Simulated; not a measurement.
# I(V) of Co(0001) / 3 layers graphene / Co(0001), part 3 of 3

How much leaks through the barrier in Co(0001) / 3 layers graphene / Co(0001)?

unnamed code; plane-wave DFT, PBE+D3(BJ), PAW files, collinear spin; relaxation of a short slab with its lowest layers held; PAW set soft_1 (the session's first sound run).

So far. Step 2 (Relaxation of a short slab): The largest force component on a free atom ends at 0.012 eV/Å, under the tolerance of 0.03, after 7 steps. Step 3 (The bias sweep): The biased cycles converged, and the potential of a lead differs from one period to the next by at most 22 meV, within some hundredths of an eV as wanted.

## Step 5: The sweep with antiparallel moments

The upper electrode's moments are turned round and all else is kept, so that majority electrons of one side must enter minority states of the other.

This step: plane-wave DFT, PBE, PAW files, collinear spin; density and current solved under bias between two reservoirs (Landauer), middle relaxed in a short slab, bulk layers laid on; PAW set soft_1.

input.yaml

```yaml
crystal:
  lattice:
    - [2.5054, 0.0, 0.0]
    - [-1.2527, 2.1697400466, 0.0]
    - [0.0, 0.0, 71.5540704368]
  atoms:
    - { symbol: Co, position: [0.0, 0.0, 0.0978281174], spin: 2.0 }
    - { symbol: Co, position: [0.3333333333, 0.6666666667, 0.1264030117], spin: 2.0 }
    - { symbol: Co, position: [0.0, 0.0, 0.154977906], spin: 2.0 }
    - { symbol: Co, position: [0.3333333333, 0.6666666667, 0.1835528003], spin: 2.0 }
    - { symbol: Co, position: [0.0, 0.0, 0.2121276946], spin: 2.0 }
    - { symbol: Co, position: [0.3333333333, 0.6666666667, 0.2407025889], spin: 2.0 }
    - { symbol: Co, position: [0.0, 0.0, 0.2692774832], spin: 2.0 }
    - { symbol: Co, position: [0.3333333333, 0.6666666667, 0.2978523775], spin: 2.0 }
    - { symbol: Co, position: [0.0, 0.0, 0.3264272718], spin: 2.0 }
    - { symbol: Co, position: [0.3333333333, 0.6666666667, 0.3550021661], spin: 2.0 }
    - { symbol: Co, position: [0.0, 0.0, 0.3835770604], spin: 2.0 }
    - { symbol: Co, position: [0.3333333333, 0.6666666667, 0.4115610211], spin: 2.0 }
    - { symbol: Co, position: [0.0, 0.0, 0.4385175073], spin: 2.0 }
    - { symbol: C, position: [0.0, 0.0, 0.4677837585] }
    - { symbol: C, position: [0.3333333333, 0.6666666667, 0.4675076377] }
    - { symbol: C, position: [0.0, 0.0, 0.5139665258] }
    - { symbol: C, position: [0.6666666667, 0.3333333333, 0.5139687098] }
    - { symbol: C, position: [0.0, 0.0, 0.5602309557] }
    - { symbol: C, position: [0.3333333333, 0.6666666667, 0.5604957688] }
    - { symbol: Co, position: [0.0, 0.0, 0.5895080655], spin: -2.0 }
    - { symbol: Co, position: [0.3333333333, 0.6666666667, 0.6164229396], spin: -2.0 }
    - { symbol: Co, position: [0.0, 0.0, 0.6449978339], spin: -2.0 }
    - { symbol: Co, position: [0.3333333333, 0.6666666667, 0.6735727282], spin: -2.0 }
    - { symbol: Co, position: [0.0, 0.0, 0.7021476225], spin: -2.0 }
    - { symbol: Co, position: [0.3333333333, 0.6666666667, 0.7307225168], spin: -2.0 }
    - { symbol: Co, position: [0.0, 0.0, 0.7592974111], spin: -2.0 }
    - { symbol: Co, position: [0.3333333333, 0.6666666667, 0.7878723054], spin: -2.0 }
    - { symbol: Co, position: [0.0, 0.0, 0.8164471997], spin: -2.0 }
    - { symbol: Co, position: [0.3333333333, 0.6666666667, 0.845022094], spin: -2.0 }
    - { symbol: Co, position: [0.0, 0.0, 0.8735969883], spin: -2.0 }
    - { symbol: Co, position: [0.3333333333, 0.6666666667, 0.9021718826], spin: -2.0 }
magnetization:
  spin_polarized: true
kpoints:
  mp_grid: { grid: [9, 9, 1] }
hamiltonian:
  xc: pbe
  pseudopotentials: { kind: paw, paw: { folder: soft_1 } }
scf:
  occupations: { method: fermi_dirac, width: 0.1 }
  max_iter: 80
output:
  current_voltage:
    leads: [[4, 6], [25, 27]]
    bias: [0.25, 0.5, 1.0]
    kmesh: [24, 24]
    de: 0.036
    electrode_ends: [12, 19]
  write_potential: true
  write_density: true
  volumetric_format: npy
```

Started as:

```
$ dft run input.yaml --threads 4 --pin off --max-ram 15360MiB --backend cpu --events-out ev --progress --plain --runs-dir out
```

Numbers of over 12 decimals in the logs are rounded to 6 here.

The program printed:

```text
[...]
Crystal: 31 atoms, lattice volume = 388.973 Å³
Basis set: ecut = 420 eV, 7565 PW (Γ)
Bands: 300, of which v1, the nominal top of the filled ones, is band 225 counted from 1 (224 counted from 0)
Symmetry: 6 space group operations
[...]
k-points: 12 of 81 (time reversal used)
[...]
Starting moments: Σ|m| = 50 μB on 25 of 31 sites
[...]
SCF iter   1: F=—  HF=-129649.769485 eV  |F-HF|=—  |Δ(HF+E_count)|=         —  Δρ=4.68e-2 (↑4.68e-2 ↓4.67e-2)  dr2=4.95e1  dr2_m=9.88e-1  M=1.644 μB ∫|m|=45.551 μB  β_m=0.30  ethr=3.10e-3  ⟨swp⟩=6.3  Hψ=28779  notcnv=0  defer=459
[...]
SCF iter  17: F=-129656.846340 eV  HF=-129656.846340 eV  |F-HF|=5.23e-8  |Δ(HF+E_count)|=   1.94e-8  Δρ=1.20e-6 (↑1.20e-6 ↓1.18e-6)  dr2=5.50e-8  dr2_m=1.25e-9  M=1.597 μB ∫|m|=43.943 μB  ethr=1.99e-11  ⟨swp⟩=11.4  Hψ=39463  notcnv=0
SCF 1 converged in 17 iterations: F = -129656.846340 eV  dr2 = 5.50e-8
[...]
bias +0 V, iteration  1: dr2 1.54e-1 eV, mean Fermi level 13.3237 eV
bias +0 V, iteration  2: dr2 6.52e-2 eV, mean Fermi level 13.3250 eV
bias +0 V, iteration  3: dr2 7.59e-3 eV, mean Fermi level 13.3235 eV
bias +0 V, iteration  4: dr2 2.95e-3 eV, mean Fermi level 13.3286 eV
bias +0 V, iteration  5: dr2 1.89e-3 eV, mean Fermi level 13.3240 eV
bias +0 V, iteration  6: dr2 3.14e-4 eV, mean Fermi level 13.3246 eV
bias +0 V, iteration  7: dr2 1.15e-4 eV, mean Fermi level 13.3247 eV
bias +0 V, iteration  8: dr2 3.27e-5 eV, mean Fermi level 13.3254 eV
bias +0 V, iteration  9: dr2 1.20e-5 eV, mean Fermi level 13.3256 eV
bias +0 V, iteration 10: dr2 3.82e-6 eV, mean Fermi level 13.3256 eV
bias +0 V, iteration 11: dr2 2.11e-6 eV, mean Fermi level 13.3256 eV
bias +0 V, iteration 12: dr2 3.32e-7 eV, mean Fermi level 13.3256 eV
bias +0 V, iteration 13: dr2 1.38e-7 eV, mean Fermi level 13.3256 eV
bias +0 V, iteration 14: dr2 4.57e-8 eV, mean Fermi level 13.3256 eV
bias +0.25 V, iteration  1: dr2 3.61e2 eV, mean Fermi level 13.3191 eV
bias +0.25 V, iteration  2: dr2 1.58e2 eV, mean Fermi level 13.3233 eV
bias +0.25 V, iteration  3: dr2 4.56e-1 eV, mean Fermi level 13.3237 eV
bias +0.25 V, iteration  4: dr2 6.68e-2 eV, mean Fermi level 13.3217 eV
bias +0.25 V, iteration  5: dr2 6.37e-2 eV, mean Fermi level 13.3283 eV
bias +0.25 V, iteration  6: dr2 1.72e-2 eV, mean Fermi level 13.3235 eV
bias +0.25 V, iteration  7: dr2 1.17e-2 eV, mean Fermi level 13.3248 eV
bias +0.25 V, iteration  8: dr2 4.16e-3 eV, mean Fermi level 13.3239 eV
bias +0.25 V, iteration  9: dr2 4.72e-3 eV, mean Fermi level 13.3239 eV
bias +0.25 V, iteration 10: dr2 3.70e-3 eV, mean Fermi level 13.3238 eV
bias +0.25 V, iteration 11: dr2 1.02e-4 eV, mean Fermi level 13.3239 eV
bias +0.25 V, iteration 12: dr2 6.38e-5 eV, mean Fermi level 13.3240 eV
bias +0.25 V, iteration 13: dr2 1.16e-4 eV, mean Fermi level 13.3240 eV
bias +0.25 V, iteration 14: dr2 2.33e-5 eV, mean Fermi level 13.3239 eV
bias +0.25 V, iteration 15: dr2 8.79e-7 eV, mean Fermi level 13.3240 eV
bias +0.25 V, iteration 16: dr2 2.76e-7 eV, mean Fermi level 13.3240 eV
bias +0.25 V, iteration 17: dr2 1.10e-7 eV, mean Fermi level 13.3240 eV
bias +0.25 V, iteration 18: dr2 2.86e-7 eV, mean Fermi level 13.3240 eV
bias +0.25 V, iteration 19: dr2 5.92e-8 eV, mean Fermi level 13.3240 eV
bias +0.5 V, iteration  1: dr2 2.88e-3 eV, mean Fermi level 13.3225 eV
bias +0.5 V, iteration  2: dr2 1.52e-4 eV, mean Fermi level 13.3242 eV
bias +0.5 V, iteration  3: dr2 6.33e-5 eV, mean Fermi level 13.3242 eV
bias +0.5 V, iteration  4: dr2 4.33e-6 eV, mean Fermi level 13.3243 eV
bias +0.5 V, iteration  5: dr2 5.24e-6 eV, mean Fermi level 13.3243 eV
bias +0.5 V, iteration  6: dr2 3.87e-6 eV, mean Fermi level 13.3244 eV
bias +0.5 V, iteration  7: dr2 1.17e-6 eV, mean Fermi level 13.3243 eV
[...]
bias +1 V, iteration  1: dr2 1.29e-3 eV, mean Fermi level 13.3230 eV
bias +1 V, iteration  2: dr2 3.49e-4 eV, mean Fermi level 13.3234 eV
bias +1 V, iteration  3: dr2 1.85e-4 eV, mean Fermi level 13.3237 eV
bias +1 V, iteration  4: dr2 7.66e-5 eV, mean Fermi level 13.3235 eV
bias +1 V, iteration  5: dr2 1.62e-5 eV, mean Fermi level 13.3238 eV
bias +1 V, iteration  6: dr2 1.20e-5 eV, mean Fermi level 13.3236 eV
bias +1 V, iteration  7: dr2 5.59e-6 eV, mean Fermi level 13.3236 eV
bias +1 V, iteration  8: dr2 1.43e-6 eV, mean Fermi level 13.3236 eV
bias +1 V, iteration  9: dr2 4.32e-7 eV, mean Fermi level 13.3236 eV
bias +1 V, iteration 10: dr2 2.99e-7 eV, mean Fermi level 13.3236 eV
bias +1 V, iteration 11: dr2 2.57e-7 eV, mean Fermi level 13.3236 eV
bias +1 V, iteration 12: dr2 5.87e-8 eV, mean Fermi level 13.3236 eV
transmission: 540 of 5368 steps passed
transmission: 1076 of 5368 steps passed
[...]
transmission: 5368 of 5368 steps passed
[...]
SCF converged after 17 iterations
Magnetization: 1.5967 μB (225.2984 up, 223.7016 down)
Absolute magnetization: 43.9922 μB (∫|ρ↑−ρ↓|, with the PAW one-centre terms)
[...]
Per-site moments (μB) at R_I (Å): [(1.770627, 1.033141), (1.689101, 1.033141), (1.650311, 1.033141), (1.658926, 1.033141), (1.654921, 1.033141), (1.652384, 1.033141), (1.656493, 1.033141), (1.659944, 1.033141), (1.653993, 1.033141), (1.660783, 1.033141), (1.643085, 1.018951), (1.619672, 0.994526), (1.521157, 0.863824), (-0.031707, 0.596734), (0.032194, 0.596734), (1.7499391604654472e-5, 0.596679), (4.551051628093132e [...]
Free energy (F): -129656.846340 eV
[...]
Internal energy: -129656.031333 eV  (E = F + TS)
E sigma→0 (E₀):  -129656.438836 eV
Entropy (-TS):   -0.815006 eV (-26.291 meV/atom)
Fermi energy:    13.321172 eV
[...]
--- Band table (eV; the first three rows and the last of 24) ---
  k-point 0 ↑: bands = [... 221 lower, 12.4234, 12.4459, 12.4459, 12.4606, 12.4606, 12.5107, 12.5107, 12.5948, ... 71 higher]
  k-point 1 ↑: bands = [... 221 lower, 12.5142, 12.5233, 12.5613, 12.5787, 12.5990, 12.6025, 12.6367, 12.6885, ... 71 higher]
  k-point 2 ↑: bands = [... 221 lower, 12.7424, 12.7551, 12.7602, 12.8054, 12.8781, 12.9626, 13.0507, 13.1182, ... 71 higher]
  k-point 11 ↓: bands = [... 221 lower, 13.5948, 13.7174, 13.8903, 13.9510, 14.0570, 14.1476, 14.1744, 14.1841, ... 71 higher]
--- Current–voltage curve ---
[...]
electrodes : end at 31.38 and 42.18 Å
  density    : 323 bands, filled at a thermal energy of 1.000e-1 eV; current at 300 K
[...]
+0.25     4.0160e-9           5.3166e-9            4.0202e-9      5.5019e-11     +0.249           1.96e-3           21.5   19
      +0.5     1.0054e-8           1.0759e-8            1.0407e-8      1.5579e-10     +0.499           3.94e-3           21.7   11
[...]
At 0 V the conductance is 1.4690e-8 S, 2.7023e11 S/m².
[...]
```

Elapsed: 46 min, on 4 threads of Arm Neoverse V1, shared host; peak memory 4.4 GiB.

This step gave:

```yaml
free_energy: -129656.8463 eV
energy_at_zero_smearing: -129656.4388 eV
magnetization: 1.597 μB
absolute_magnetization: 43.99 μB
conductance_at_0_v: 2.70e11 S/m²
conductance_at_0_v_per_cell: 1.90e-4 G₀
current_at_0p25_v: 4.02e-9 A
current_at_0p5_v: 1.01e-8 A
current_at_1_v: 3.16e-8 A
voltage_drop_at_1_v: 0.9978 V
i_v_at_the_lowest_positive_bias_per_cell: 2.07e-4 G₀
```

Cell area 5.436 Å². The current through one cell by bias:

```csv
bias (V),I (nA),current ampere up (nA),current_ampere down (nA)
0.000,0,0,0
0.250,4.02,2.37,1.64
0.500,10.1,6.49,3.56
1.000,31.6,21.5,10.1
```

Curves for up to five of the biases; the window between the two Fermi levels is ±V/2. Transmission per spin, zone mean, spin up against energy, zero at the mean Fermi level; read off at these points:

```csv
energy (eV),0 V,0.25 V,0.5 V,1 V
-0.792,-,-,-,4.3e-4
-0.720,-,-,-,4.1e-4
-0.648,-,-,-,5.0e-4
-0.612,-,-,-,0.00199
-0.540,-,-,5.5e-4,2.8e-4
-0.468,-,-,8.2e-4,5.2e-4
-0.396,-,9.7e-5,6.1e-4,4.5e-4
-0.360,-,1.1e-4,5.5e-4,5.0e-4
-0.288,2.0e-4,1.4e-4,1.6e-4,4.1e-4
-0.252,2.5e-4,2.1e-4,1.6e-4,4.6e-4
-0.216,1.7e-4,2.0e-4,1.7e-4,5.5e-4
-0.180,2.3e-4,2.0e-4,1.9e-4,6.1e-4
-0.144,1.8e-4,1.9e-4,3.7e-4,6.5e-4
-0.108,1.9e-4,2.0e-4,3.3e-4,5.5e-4
-0.072,2.2e-4,2.2e-4,2.9e-4,4.2e-4
-0.036,1.9e-4,2.4e-4,2.2e-4,5.5e-4
0.000,1.9e-4,2.7e-4,2.6e-4,5.2e-4
0.036,2.1e-4,2.7e-4,3.3e-4,4.8e-4
0.108,2.5e-4,2.4e-4,4.2e-4,4.6e-4
0.144,3.0e-4,2.9e-4,3.3e-4,0.00115
0.216,2.3e-4,4.1e-4,6.1e-4,4.2e-4
0.288,3.3e-4,3.6e-4,5.0e-4,4.6e-4
0.360,-,5.8e-4,4.8e-4,5.4e-4
0.396,-,5.3e-4,5.1e-4,6.3e-4
0.468,-,-,4.6e-4,7.1e-4
0.540,-,-,7.1e-4,6.6e-4
0.612,-,-,-,6.7e-4
0.648,-,-,-,6.9e-4
0.720,-,-,-,6.5e-4
0.792,-,-,-,6.5e-4
```

Curves for up to five of the biases; the window between the two Fermi levels is ±V/2. The transmission per spin, zone mean, spin down by energy, zero at the mean Fermi level; read off at these points:

```csv
energy (eV),0 V,0.25 V,0.5 V,1 V
-0.792,-,-,-,2.6e-4
-0.720,-,-,-,2.6e-4
-0.648,-,-,-,2.7e-4
-0.540,-,-,3.7e-4,2.2e-4
-0.468,-,-,2.6e-4,2.9e-4
-0.396,-,1.8e-4,2.7e-4,2.7e-4
-0.324,-,1.0e-4,2.3e-4,3.5e-4
-0.252,2.6e-4,1.4e-4,1.5e-4,3.9e-4
-0.144,1.6e-4,1.9e-4,1.0e-4,3.1e-4
-0.072,1.9e-4,1.7e-4,1.2e-4,3.3e-4
0.000,1.7e-4,1.5e-4,2.3e-4,2.1e-4
0.072,2.1e-4,1.6e-4,2.1e-4,2.0e-4
0.144,2.8e-4,2.4e-4,2.8e-4,1.7e-4
0.252,2.8e-4,3.6e-4,2.5e-4,2.1e-4
0.324,-,2.8e-4,2.8e-4,2.0e-4
0.396,-,3.6e-4,3.6e-4,2.7e-4
0.468,-,-,2.8e-4,2.8e-4
0.540,-,-,4.3e-4,3.4e-4
0.648,-,-,-,5.3e-4
0.720,-,-,-,4.9e-4
0.792,-,-,-,6.6e-4
```

Table of open channels of the leads at 0 V, zone mean by energy, zero at the Fermi level:

```csv
energy (eV),channels left up,channels_left down,channels right up,channels_right down
-0.288,0.533,1.23,1.23,0.533
-0.252,0.531,1.26,1.26,0.531
-0.216,0.531,1.29,1.27,0.531
-0.180,0.594,1.24,1.27,0.573
-0.144,0.562,1.27,1.29,0.562
-0.108,0.583,1.28,1.28,0.583
-0.072,0.583,1.24,1.24,0.583
-0.036,0.583,1.32,1.30,0.583
0.000,0.583,1.28,1.28,0.583
0.036,0.583,1.32,1.32,0.583
0.072,0.573,1.28,1.28,0.573
0.108,0.573,1.31,1.31,0.573
0.144,0.562,1.31,1.31,0.562
0.180,0.542,1.26,1.26,0.542
0.216,0.562,1.22,1.22,0.562
0.252,0.604,1.24,1.24,0.604
0.288,0.604,1.20,1.20,0.604
```

The Hartree potential energy less that at 0 V, planar mean by z:

```csv
z (Å),0.25 V (eV),0.5 V (eV),1 V (eV)
0.0,-8.0e-4,5.0e-4,-0.0038
2.5,0.0582,0.119,0.236
5.0,0.113,0.229,0.459
7.5,0.123,0.248,0.498
10.0,0.123,0.249,0.498
12.5,0.123,0.249,0.498
15.0,0.123,0.249,0.498
17.5,0.123,0.248,0.497
20.0,0.123,0.248,0.497
22.5,0.123,0.249,0.498
25.0,0.123,0.249,0.498
27.5,0.123,0.249,0.497
30.0,0.122,0.246,0.493
32.5,0.116,0.233,0.466
35.0,0.0424,0.0694,0.141
37.5,-0.0468,-0.129,-0.261
40.0,-0.117,-0.236,-0.464
42.5,-0.127,-0.251,-0.501
45.0,-0.126,-0.251,-0.500
47.5,-0.127,-0.251,-0.501
50.0,-0.126,-0.251,-0.501
52.5,-0.126,-0.250,-0.500
55.0,-0.126,-0.250,-0.500
57.5,-0.127,-0.252,-0.502
60.0,-0.127,-0.252,-0.502
62.5,-0.127,-0.252,-0.501
65.0,-0.127,-0.252,-0.504
67.5,-0.0957,-0.189,-0.388
70.0,-0.0374,-0.0728,-0.153
```

The conductance at 0 V is 2.7e11 S/m², 56 % under the 6.2e11 S/m² of the last finished run.

## Step 6: Differences of the sweep

This step: plane-wave DFT, PBE, PAW files, collinear spin; density and current solved under bias between two reservoirs (Landauer), differences of the sweep; PAW set soft_1.

dI/dV by differences against bias:

```csv
bias (V),dI/dV by differences (G0 a cell)
0.125,2.1e-4
0.375,3.1e-4
0.750,5.6e-4
```

## Step 7: Magnetoresistance at zero bias

This step: plane-wave DFT, PBE, PAW files, collinear spin; density and current solved under bias between two reservoirs (Landauer), middle relaxed in a short slab, bulk layers laid on; (parallel - antiparallel) / antiparallel; PAW set soft_1.

This step gave:

```
parallel                 : 6.21e11
antiparallel             : 2.70e11
tunnel magnetoresistance : 129.8 %
```

The parallel state passes 2.30 times what the antiparallel one does.

## Step 8: Magnetoresistance at 0.5 V

This step gave:

```yaml
parallel: 1.80e-8
antiparallel: 1.01e-8
tunnel_magnetoresistance: 78.86 %
```

The parallel state passes 1.79 times what the antiparallel one does.

## Step 9: Magnetoresistance at 1 V

This step gave:

```
parallel                 : 4.78e-8
antiparallel             : 3.16e-8
tunnel magnetoresistance : 51.28 %
```

The parallel state passes 1.51 times what the antiparallel one does.

## Step 10: Summary of results

```
conductance at 0 V, parallel moments               : 6.2e11 S/m²
current density at 0.25 V, parallel moments        : 1.54e11 A/m²
current density at 0.5 V, parallel moments         : 3.31e11 A/m²
current density at 1 V, parallel moments           : 8.79e11 A/m²
voltage drop at 1 V, parallel moments              : 0.998 V
tunnel magnetoresistance (at zero bias)            : 130 %
tunnel magnetoresistance (of the current at 0.5 V) : 78.9 %
tunnel magnetoresistance (of the current at 1 V)   : 51.3 %
```

**Reading.** With parallel moments the junction passes 8.8e11 A/m² at 1 V and has a conductance of 6.2e11 S/m² at 0 V; the magnetoresistance at zero bias is 130 %. With 4.4e-4 G0 per surface cell the junction is in the tunnelling regime. 99.8 % of the bias falls between the cuts in the two leads at 1 V, the rest at the reservoirs. I/V changes by a factor of 1.4 from 0.25 to 1 V: the curve is superlinear. The program's estimate of what unresolved edges and levels may hide is 0.56 times the current at worst; it passes a fifth at 0.25 V, so those currents, and ratios taken from them, are uncertain by as much. On every other k-point the current of the parallel run differs by up to 30 % (at 1 V), so the mesh isn't converged. On every other k-point the current of the antiparallel run differs by up to 32 % (at 0.25 V), so the mesh isn't converged. The magnetoresistance goes from 130 % at zero bias to 51 % at the largest bias. Spin flips, magnons and disorder, which lower it in experiments, are absent. Near the Fermi level graphene has states only about the K points; elsewhere in the zone it is a barrier, so the current depends on which wavevectors the leads offer. One magnetic start was tried for each arrangement, and the two spins conduct in parallel without mixing. The graphene is strained by 1.8 % in plane.

[Logs are printed without paths, hosts, clocks, repeated set-up lines and the standing remarks that a program may print on its own settings, such as how far it seeks lower states.]

[Hosts, paths, dates, database ids (printed as entryN), source tags and the programs' standing remarks are cut or masked in the printed files.]
